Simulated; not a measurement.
Computed results, one entry a study.

```xyz
6
Lattice="2.772 0.000 0.000 0.000 2.772 0.000 0.000 0.000 27.800" Properties=species:S:1:pos:R:3 subject="How Pt(100) screens a field" method="plane-wave DFT, PBE, built-in PAW (and 1 further level or step)" program="unnamed code" settings_of_one_run="cutoff 420 eV, 18×18×1 k-mesh, Fermi-Dirac occupations, smearing width 0.1 eV, metal Pt, face 100, 6 layers" cost="10 runs, 3.5 min in all on 4 threads of Intel Xeon Platinum 8259CL at 2.50GHz (Skylake/Cascade Lake), shared host (the runs of this entry)" notes="The program’s warnings: xc potential rough in thin density. The atoms are held at bulk positions with the tabulated experimental lattice constant." work_function="5.66 eV" image_plane_upper_face="1.49 Å" induced_electrons_on_the_upper_face_over_eps_0e="-1.01" equivalent_conductor_thickness_p_eps_0ae="12.9 Å" inner_field_over_outer_field="-0.00192"
Pt    1.386    1.386    9.000
Pt    0.000    0.000   10.960
Pt    1.386    1.386   12.920
Pt    0.000    0.000   14.880
Pt    1.386    1.386   16.840
Pt    0.000    0.000   18.800
```

[Logs are printed without paths, hosts, clocks, repeated set-up lines and the standing remarks that a program may print on its own settings, such as how far it seeks lower states.]

[Hosts, paths, dates, database ids (printed as entryN), source tags and the programs' standing remarks are cut or masked in the printed files.]

[Maps of the electrostatic potential energy from the program leave out the sawtooth potential of an applied field or a dipole correction, so their vacuum need not be flat; planar profiles and work functions include it.]
